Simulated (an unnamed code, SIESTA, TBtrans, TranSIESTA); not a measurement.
# Li chain with one B atom in line: electron transport, part 2 of 4

Aim: how much does the transmission of Li chain with one B atom in line hang on the level of theory, and what does each level cost? The current runs along the third cell vector; the first and last atoms are layers of the leads.

SIESTA 5.4.2, TranSIESTA 5.4.2, TBtrans 5.4.2 and the unnamed code; PBE, numerical atomic orbitals (DZP), PseudoDojo norm-conserving files converted to PSML; other levels are named step by step (the session's first sound run).

So far. Step 2 (One principal layer of the lead): SIESTA lists orbital radii in bohr. The longest on the lead's atoms, 8.99 bohr, is 4.76 Å, so two such orbitals overlap up to 9.51 Å; the nearest atoms of layers two apart are 11.80 Å apart. The projectors of the pseudopotentials let the Hamiltonian reach a little farther than the overlap. Step 3 (The junction at zero bias, case PBE, DZP): The open region is not held to a fixed charge; it ends 0.012 electron under neutrality, which is small.

**4. Transmission at zero bias, case PBE, DZP**

This step: PBE, numerical atomic orbitals (DZP), PseudoDojo norm-conserving files converted to PSML; open system by non-equilibrium Green functions (TBtrans 5.4.2).

With the Hamiltonian fixed, the transmission follows on an energy grid along the real axis; no further self-consistency is needed.

TBT.fdf reads:

```
TS.Voltage 0 eV
%block TBT.k
  1 0 0 0.0
  0 1 0 0.0
  0 0 1 0.0
%endblock TBT.k
%block TBT.Contour.line
  from -2.0125 eV to 2.0125 eV
  delta 0.025 eV
  method mid-rule
%endblock TBT.Contour.line
TBT.T.Bulk true
TBT.DOS.Gf true
TBT.T.Eig 3
TBT.Elecs.Eta 0.0001 eV
TBT.DOS.A true
TBT.Current.Orb true
%include DEV.fdf
```

Launch:

```console
OMP_NUM_THREADS=1 mpirun -n 2 tbtrans TBT.fdf > dzp.tbt0.out
```

Numbers of over 12 decimals in the logs are rounded to 6 here.

Output:

```text
[set-up: chosen lines alone; mixer, timer, moment and ruler lines and repeats of a warning are left out throughout]
                           *  WELCOME TO TBtrans  *
reinit: Reading from file TBT.fdf
reinit: System Label: DEV
tbt: Number of transport k-points = 1
tbt: Electronic temperature (reference)             =  300.0000 K
tbt: No applied bias
tbt:           >> Electrodes <<
tbt: >> Left
tbt:   Chemical shift                               =    0.000000 eV
tbt:   Electronic temperature                       =  300.000000 K
tbt:   Electrode self-energy imaginary Eta          =  0.1000E-03 eV
tbt: >> Right
tbt:   Chemical shift                               =    0.000000 eV
tbt:   Electronic temperature                       =  300.000000 K
tbt:   Electrode self-energy imaginary Eta          =  0.1000E-03 eV
ts:              >> TBtrans contour <<
 Left principal cell is perfect!
 Right principal cell is perfect!
Region (5): [A]-device
  [ 4 -- 8 ]
  [ 1 -- 3 ]
  [ 4 -- 6 ]
  [ 9 -- 11 ]
  [ 6 -- 8 ]
Region (2): [TRI] device region
tbt: Estimated file size of DEV.TBT.nc: 1.149 MB
[...]
Currents (ensure entire Fermi function window):
Left -> Right, V [V] / I [A]:  0.00000     V /  0.00000     A
Left -> Right, V [V] / P [W]:  0.00000     V /  0.00000     W
```

This step gave:

| Item | Value |
| --- | --- |
| transmission at the Fermi level | 0.1690 |
| open channels of the lead | 0.9995 |
| conductance | 0.1695 G₀ |
| thermopower | 9.900 μV/K |

One spin; set to 0 where a lead has no channel. Transmission against energy, zero at the Fermi level:

energy (eV), transmission and a bar:
```
   -2.000      0.000 
   -1.900      0.000 
   -1.800      0.000 
   -1.700      0.000 
   -1.600      0.000 
   -1.500      0.000 
   -1.400      0.000 
   -1.300      0.000 
   -1.200      0.000 
   -1.100      0.000 
   -1.000      0.000 
   -0.900      0.000 
   -0.800      0.000 
   -0.700      0.212 ##################
   -0.600      0.311 ###########################
   -0.550      0.316 ###########################
   -0.500      0.311 ###########################
   -0.400      0.287 #########################
   -0.300      0.256 ######################
   -0.200      0.223 ###################
   -0.100      0.194 #################
    0.000      0.169 ##############
    0.100      0.148 #############
    0.200      0.131 ###########
    0.300      0.118 ##########
    0.400      0.107 #########
    0.500      0.098 ########
    0.600      0.090 ########
    0.700      0.083 #######
    0.800      0.077 #######
    0.900      0.072 ######
    1.000      0.066 ######
    1.100      0.059 #####
    1.200      0.051 ####
    1.300      0.041 ###
    1.400      0.027 ##
    1.500      0.018 ##
    1.600      0.118 ##########
    1.700      0.198 #################
    1.800      0.259 ######################
    1.900      0.309 ##########################
    2.000      0.352 ##############################
```

Mulliken DOS an atom, one spin over height of the atomic layer and energy from the Fermi level.

log10 of the mean of each cell in states/eV. Values, 12 rows by 5 columns:
```
 0.1 -0.6 -1.2 -0.6  0.1
-0.2 -0.9 -1.4 -0.9 -0.2
-0.6 -0.8 -1.4 -0.8 -0.6
-0.6 -0.7 -1.3 -0.7 -0.6
-0.6 -0.6 -1.2 -0.6 -0.6
-0.6 -0.6 -1.0 -0.6 -0.6
-0.5 -0.5 -0.8 -0.5 -0.5
-0.4 -0.5 -0.5 -0.5 -0.4
-1.3 -1.4 -1.0 -1.4 -1.3
-4.8 -5.1 -4.8 -5.1 -4.8
-4.9 -5.6 -5.2 -5.6 -4.9
-5.0 -5.9 -5.5 -5.9 -5.0
```
Columns: height of the atomic layer (Å) from 10.3 to 20.5 (not evenly spaced); rows upwards: energy from the Fermi level (eV) from -2 to 2.

One spin. Open channels of the lead against energy, zero at the Fermi level:

| energy (eV) | open channels of the lead |
| --- | --- |
| -0.800 | 9.5e-8 |
| -0.700 | 0.998 |
| -0.600 | 0.999 |
| -0.500 | 0.999 |
| -0.400 | 0.999 |
| -0.300 | 0.999 |
| -0.200 | 0.999 |
| -0.100 | 0.999 |
| 0.000 | 0.999 |
| 0.100 | 1.000 |
| 0.200 | 1.000 |
| 0.300 | 1.000 |
| 0.400 | 1.000 |
| 0.500 | 1.000 |
| 0.600 | 1.000 |
| 0.700 | 1.000 |
| 0.800 | 1.000 |
| 0.900 | 1.000 |
| 1.000 | 1.000 |
| 1.100 | 1.000 |
| 1.200 | 1.000 |
| 1.300 | 0.999 |
| 1.400 | 0.999 |
| 1.500 | 2.99 |
| 1.600 | 2.00 |
| 1.700 | 2.00 |
| 1.800 | 2.00 |
| 1.900 | 2.00 |
| 2.000 | 2.00 |

One spin; device region. Table of density of states, device by energy, zero at the Fermi level; read off at these points:

| energy (eV) | density of states, device (states/eV) |
| --- | --- |
| -1.00 | 1.3e-4 |
| -0.90 | 4.1e-4 |
| -0.80 | 0.239 |
| -0.70 | 1.62 |
| -0.60 | 1.85 |
| -0.55 | 1.86 |
| -0.50 | 1.84 |
| -0.40 | 1.74 |
| -0.30 | 1.61 |
| -0.20 | 1.48 |
| -0.10 | 1.36 |
| 0.00 | 1.27 |
| 0.10 | 1.20 |
| 0.20 | 1.14 |
| 0.30 | 1.10 |
| 0.40 | 1.07 |
| 0.50 | 1.05 |
| 0.60 | 1.03 |
| 0.70 | 1.01 |
| 0.80 | 0.999 |
| 0.90 | 0.981 |
| 1.00 | 0.957 |
| 1.10 | 0.922 |
| 1.20 | 0.869 |
| 1.30 | 0.788 |
| 1.40 | 0.656 |
| 1.50 | 1.10 |
| 1.60 | 2.45 |
| 1.70 | 2.92 |
| 1.80 | 3.07 |
| 1.85 | 3.09 |
| 1.90 | 3.07 |
| 2.00 | 2.99 |

Table of eigenchannel transmission by energy, zero at the Fermi level:

```csv
energy (eV),channel 1,channel 2,channel 3
-2.000,3.9e-15,7.5e-17,2.2e-17
-1.900,4.3e-15,7.4e-17,2.0e-17
-1.800,5.1e-15,6.5e-17,2.0e-17
-1.700,6.8e-15,6.7e-17,1.6e-17
-1.600,1.1e-14,5.0e-17,2.5e-17
-1.500,2.1e-14,4.7e-17,4.1e-17
-1.400,4.9e-14,7.2e-17,3.4e-17
-1.300,1.5e-13,1.1e-16,3.0e-17
-1.200,5.5e-13,1.7e-16,3.5e-17
-1.100,2.8e-12,2.6e-16,4.1e-17
-1.000,2.2e-11,4.0e-16,5.0e-17
-0.900,4.7e-10,6.8e-16,1.0e-16
-0.800,4.0e-6,1.4e-15,3.6e-17
-0.700,0.212,1.6e-15,9.3e-16
-0.600,0.311,1.8e-15,1.6e-15
-0.500,0.311,6.8e-15,3.1e-16
-0.400,0.287,7.3e-15,1.4e-16
-0.300,0.256,5.5e-15,3.8e-16
-0.200,0.223,5.9e-15,1.2e-15
-0.100,0.194,4.7e-15,4.7e-15
0.000,0.169,5.0e-14,5.0e-14
0.100,0.148,2.2e-13,2.2e-13
0.200,0.131,2.8e-14,2.8e-14
0.300,0.118,1.6e-14,1.6e-14
0.400,0.107,1.4e-14,1.4e-14
0.500,0.0976,1.7e-14,1.7e-14
0.600,0.0900,2.3e-14,2.3e-14
0.700,0.0834,3.8e-14,3.8e-14
0.800,0.0774,7.0e-14,7.0e-14
0.900,0.0717,1.5e-13,1.5e-13
1.000,0.0656,3.8e-13,3.8e-13
1.100,0.0589,1.2e-12,1.2e-12
1.200,0.0508,4.4e-12,4.4e-12
1.300,0.0406,2.5e-11,2.5e-11
1.400,0.0273,2.9e-10,2.9e-10
1.500,0.00979,0.00415,0.00415
1.600,0.0589,0.0589,1.5e-9
1.700,0.0988,0.0988,1.7e-10
1.800,0.130,0.130,5.4e-11
1.900,0.154,0.154,2.4e-11
2.000,0.176,0.176,1.4e-11
```

The conductance is 0.169 G0. At the Fermi level one eigenchannel carries it, with T = 0.17. The thermopower is positive, since T(E) falls through the Fermi level. By hand: With G0 = 2e²/h = 77.48 µS, G = 0.169 × 77.48 µS = 13.1 µS, a resistance of 76.1 kΩ. Mott's formula S = −(π²k²T/3e) d ln T/dE has the factor 7.33 µV/K × eV at 300 K; T(−0.05 eV) = 0.1810 and T(+0.05 eV) = 0.1581 give a slope of -1.35 per eV and S ≈ 9.90 µV/K, against 9.90 from the full integral. The shot noise follows from the channels: F = ΣT(1 − T)/ΣT = 0.140 / 0.169 = 0.83.

**5. The same cell by plane waves**

This step: PBE, plane waves with PAW; transmission by layers (unnamed code).

Plane waves have no basis tied to the atoms, so this run checks the orbital bases from outside. It uses PAW potentials and a periodic cell whose end atoms stand for the leads. Level: PBE, plane waves with PAW; transmission by layers.

input.yaml reads:

```yaml
crystal:
  lattice:
    - [9.0, 0.0, 0.0]
    - [0.0, 9.0, 0.0]
    - [0.0, 0.0, 30.8592]
  atoms:
    - { symbol: Li, position: [0.5, 0.5, 0.0477977394] }
    - { symbol: Li, position: [0.5, 0.5, 0.1433932182] }
    - { symbol: Li, position: [0.5, 0.5, 0.238988697] }
    - { symbol: Li, position: [0.5, 0.5, 0.3345841759] }
    - { symbol: Li, position: [0.5, 0.5, 0.4301796547] }
    - { symbol: B, position: [0.5, 0.5, 0.5] }
    - { symbol: Li, position: [0.5, 0.5, 0.5698203453] }
    - { symbol: Li, position: [0.5, 0.5, 0.6654158241] }
    - { symbol: Li, position: [0.5, 0.5, 0.761011303] }
    - { symbol: Li, position: [0.5, 0.5, 0.8566067818] }
    - { symbol: Li, position: [0.5, 0.5, 0.9522022606] }
kpoints:
  mp_grid: { grid: [1, 1, 3] }
hamiltonian:
  xc: pbe
scf:
  occupations: { method: fermi_dirac, width: 0.05 }
output:
  transmission:
    leads: [[0, 1]]
    e_range: [-2.0, 2.0]
    de: 0.05
    kmesh: [1, 1]
    reduced_basis: true
  write_potential: true
  write_density: true
  volumetric_format: npy
```

Launch:

```console
dft run input.yaml --threads 2 --pin off --max-ram 4096MiB --backend cpu --events-out ev --progress --plain --runs-dir out
```

Output:

```text
Engine: dft, aarch64-unknown-linux-gnu
Pseudopotentials: kind: paw
Pseudopotential: Li, paw, valence charge 3, recommended cutoff 420 eV (normal), Li.paw
Pseudopotential: B, paw, valence charge 3, recommended cutoff 420 eV (normal), B.paw
Functional definition: PBE
  parameter kappa = 0.804
  parameter beta = 0.066725
  exchange = pbe_x(kappa = kappa, mu = beta*pi^2/3)
  correlation = pbe_c(beta = beta)
Crystal: 11 atoms, lattice volume = 2499.595 Å³
Basis set: ecut = 420 eV, 48787 PW (Γ)
Bands: 28, of which v1, the nominal top of the filled ones, is band 17 counted from 1 (16 counted from 0)
Symmetry: 16 space group operations
Space group: P4/mmm (ITA 123), of the structure as read, at distance tolerance 1.4e-4 Å
k-points: 2 of 3
Non-local potential: Li, projectors of the file, l = 0: 3, l = 1: 2, l = 2: 1
Non-local potential: B, projectors of the file, l = 0: 2, l = 1: 2, l = 2: 1
PAW form: soft (Blöchl's): semilocal exchange-correlation on the pseudo side does not see the compensation charge
PAW one-centre angular grid: Li, 110 points (default); XC on 64 Gauss nodes
PAW one-centre angular grid: B, 110 points (default); XC on 64 Gauss nodes
Initial density: superposition of atomic densities (neutral atoms: chi_scale 0, normalization atom), corrected by the library's trained network
Initial wavefunctions: pseudopotential atomic-orbital guess
Functional: x = pbe(κ = 0.804, μ = 0.219515), c = pbe(β = 0.066725)
SCF iter   1: F=—  HF=-2188.182372 eV  |F-HF|=—  |Δ(HF+E_count)|=         —  Δρ=3.31e-3  dr2=2.13e0  ethr=1.77e-3  ⟨swp⟩=21.5  Hψ=479  notcnv=0
preconditioner: auto → LDOS  [metal: Δε(μ)=0.100 eV  Ē_g=1.569 eV  σ=0.050 eV  W_gap=0.44  n_scr=92 (ndim 8)  ℏωp=2.5 eV  f_vac=0.581  D(μ)=8.87/eV (n_scr^D=18)  β→1.0]
SCF iter   2: F=—  HF=-2187.935675 eV  |F-HF|=—  |Δ(HF+E_count)|=   2.47e-1  Δρ=2.00e-3  dr2=7.66e-1  ethr=1.77e-3  ⟨swp⟩=3.0  Hψ=109  notcnv=0  defer=2
SCF iter   3: F=—  HF=-2187.972822 eV  |F-HF|=—  |Δ(HF+E_count)|=   3.71e-2  Δρ=1.45e-3  dr2=4.31e-1  ethr=1.77e-3  ⟨swp⟩=1.5  Hψ=56  notcnv=0  defer=2
SCF iter   4: F=—  HF=-2187.961878 eV  |F-HF|=—  |Δ(HF+E_count)|=   1.09e-2  Δρ=8.27e-4  dr2=1.62e-1  ethr=1.31e-3  ⟨swp⟩=1.0  Hψ=72  notcnv=0
SCF iter   5: F=—  HF=-2187.962241 eV  |F-HF|=—  |Δ(HF+E_count)|=   3.62e-4  Δρ=7.74e-4  dr2=1.60e-1  ethr=4.91e-4  ⟨swp⟩=1.0  Hψ=54  notcnv=0  defer=2
SCF iter   6: F=—  HF=-2187.960627 eV  |F-HF|=—  |Δ(HF+E_count)|=   1.61e-3  Δρ=5.04e-4  dr2=6.04e-2  ethr=4.84e-4  ⟨swp⟩=1.0  Hψ=54  notcnv=0  defer=2
SCF iter   7: F=—  HF=-2187.959903 eV  |F-HF|=—  |Δ(HF+E_count)|=   7.24e-4  Δρ=3.11e-4  dr2=1.88e-2  ethr=1.83e-4  ⟨swp⟩=1.0  Hψ=54  notcnv=0  defer=2
SCF iter   8: F=—  HF=-2187.959338 eV  |F-HF|=—  |Δ(HF+E_count)|=   5.65e-4  Δρ=3.44e-5  dr2=1.29e-4  ethr=5.70e-5  ⟨swp⟩=1.0  Hψ=54  notcnv=0  defer=2
SCF iter   9: F=—  HF=-2187.959351 eV  |F-HF|=—  |Δ(HF+E_count)|=   1.26e-5  Δρ=4.28e-5  dr2=5.07e-4  ethr=3.91e-7  ⟨swp⟩=1.0  Hψ=54  notcnv=0  defer=2
SCF iter  10: F=—  HF=-2187.959342 eV  |F-HF|=—  |Δ(HF+E_count)|=   8.97e-6  Δρ=1.50e-5  dr2=7.01e-5  ethr=3.91e-7  ⟨swp⟩=1.0  Hψ=54  notcnv=0  defer=2
SCF iter  11: F=—  HF=-2187.959376 eV  |F-HF|=—  |Δ(HF+E_count)|=   3.39e-5  Δρ=2.22e-6  dr2=2.09e-6  ethr=2.12e-7  ⟨swp⟩=1.0  Hψ=54  notcnv=0  defer=2
SCF iter  12: F=-2187.959376 eV  HF=-2187.959376 eV  |F-HF|=3.61e-8  |Δ(HF+E_count)|=   5.78e-8  Δρ=8.44e-7  dr2=6.42e-8  ethr=3.03e-10  ⟨swp⟩=12.0  Hψ=221  notcnv=0
SCF 1 converged in 12 iterations: F = -2187.959376 eV  dr2 = 6.42e-8
  greatest PAW one-centre occupation: 1.000 electrons in one spin orbital (limit 2), on the Li atom at site 6 (counted from 0), in its partial waves of l = 0
transmission: 39 of 234 steps passed
transmission: 78 of 234 steps passed
[...]
transmission: 234 of 234 steps passed
WARN: The output density's exchange-correlation potential varies sharply where the density is thin. Do not read a vacuum level from v_tot or v_xc, or from such a field of the output density. On a cell that repeats whose density bears no net charge and no dipole along the vacuum's axis use v_es (v_loc + v_h of the components); under efield.dipole_correction with no amplitude use v_es + v_field, which holds any externa [...]
SCF converged after 12 iterations
Free energy (F): -2187.959376 eV
Harris-Foulkes:  -2187.959376 eV  (|F-HF|=3.61e-8)
Internal energy: -2187.829864 eV  (E = F + TS)
E sigma→0 (E₀):  -2187.894620 eV
Entropy (-TS):   -0.129511 eV (-11.774 meV/atom)
Fermi energy:    -2.837829 eV
--- Per-component energies (eV) ---
  E_band       = -1064.049306
  E_kinetic    = 237.786520
  E_local      = -2461.637898  (includes V_loc(G=0)·N_el)
  E_nonlocal   = -317.064156
  E_hartree    = 874.754983
  E_xc         = -115.755275
  E_vxc        = -144.935979  (∫ρ·V_xc dr)
  E_paw        = -288.109772  (= ΣΔE_a)
  E_vpaw       = -127.709563  (= ΣTr[D̂ρ^β])
  E_aug_tail   = 0.000142  (compensation charges beyond the density's cutoff)
  E_ewald      = -117.804408
  E_smearing   = -0.129511  (= −TS)
  E_closure    = 0.000000  (closes the sum)
  Σ components = -2187.959376   (vs F -2187.959376, Δ=0.00e0)
--- Band table (eV) ---
  k-point 0: bands = [... 13 lower, -3.3926, -3.3251, -3.0103, -2.8430, -2.7245, -2.7245, -2.4300, -2.1548, ... 7 higher]
  k-point 1: bands = [... 13 lower, -3.4559, -3.2538, -3.0803, -2.7767, -2.7245, -2.7245, -2.4862, -2.1032, ... 7 higher]
--- Transmission ---
  basis      : 717 plane waves across, 39 finite elements along
  points     : 1, standing for a mesh of 1 x 1
  energies   : 81 from -2.000000 to 2.000000 eV about the Fermi level, 0.050000 eV apart; the leads are filled to 0.000000 eV, and channels, transmission and decay are at 0.000000 eV
  crystal 0  : Li1, at the sites [0, 1], period 2.9500 Å, over 29.50 Å; its Hamiltonian steps by up to 24.1 meV
    offset         : up to 0.0000 Å between an atom of the period and one for which it stands
    channels       : 1.000000e0 a spin
    conductance    : none, the energies end too early or step too widely for 300 K: set another output.transmission.e_range or a lower de, or, where they end at an eighth of basis.ecutwfc, a higher one
  junction   : crystal 0 to crystal 0, -0.00 to 27.91 Å
    transmission   : 2.254406e-1 a spin
    error estimate : 3.740231e-6 a spin from the reduction of the transverse basis, at the most 5.032998e-5 at -0.750000 eV
    conductance    : none, the energies end too early or step too widely for 300 K: set another output.transmission.e_range or a lower de, or, where they end at an eighth of basis.ecutwfc, a higher one
```

The job ended after 1.7 min (2 threads; peak memory 1.7 GiB).

This step gave:

```yaml
free_energy: -2187.9594 eV
transmission_at_the_fermi_level: 0.2254
```

One spin. Table of transmission by energy, zero at the Fermi level:

| energy (eV) | transmission |
| --- | --- |
| -2.00 | 0 |
| -1.90 | 0 |
| -1.80 | 0 |
| -1.70 | 0 |
| -1.55 | 0 |
| -1.45 | 0 |
| -1.35 | 0 |
| -1.25 | 0 |
| -1.15 | 0 |
| -1.05 | 0 |
| -0.90 | 0 |
| -0.80 | 0 |
| -0.70 | 0.971 |
| -0.60 | 0.824 |
| -0.50 | 0.577 |
| -0.40 | 0.443 |
| -0.25 | 0.368 |
| -0.15 | 0.322 |
| -0.05 | 0.258 |
| 0.00 | 0.225 |
| 0.05 | 0.196 |
| 0.15 | 0.151 |
| 0.25 | 0.125 |
| 0.40 | 0.107 |
| 0.50 | 0.104 |
| 0.60 | 0.102 |
| 0.70 | 0.0991 |
| 0.80 | 0.0934 |
| 0.90 | 0.0852 |
| 1.05 | 0.0698 |
| 1.15 | 0.0571 |
| 1.25 | 0.0391 |
| 1.35 | 0.00986 |
| 1.45 | 0 |
| 1.55 | 0.0479 |
| 1.70 | 0.136 |
| 1.80 | 0.180 |
| 1.90 | 0.217 |
| 2.00 | 0.251 |

One spin. Table of open channels of the lead by energy, zero at the Fermi level:

energy (eV), open channels of the lead and a bar:
```
   -0.800       0.00 
   -0.600       1.00 ###############
   -0.400       1.00 ###############
   -0.200       1.00 ###############
    0.000       1.00 ###############
    0.200       1.00 ###############
    0.400       1.00 ###############
    0.600       1.00 ###############
    0.800       1.00 ###############
    1.000       1.00 ###############
    1.200       1.00 ###############
    1.400       0.00 
    1.600       2.00 ##############################
    1.800       2.00 ##############################
    2.000       2.00 ##############################
```

The transmission at the Fermi level is 0.225.

The transmission at the Fermi level comes to 0.225.

(Part 2 of 4 ends here.)

[Logs are printed without paths, hosts, clocks, repeated set-up lines and the standing remarks that a program may print on its own settings, such as how far it seeks lower states.]

[Hosts, paths, dates, database ids (printed as entryN), source tags and the programs' standing remarks are cut or masked in the printed files.]

[The hand estimate by Mott's formula is printed only where it lies within 25 % of the full integral.]
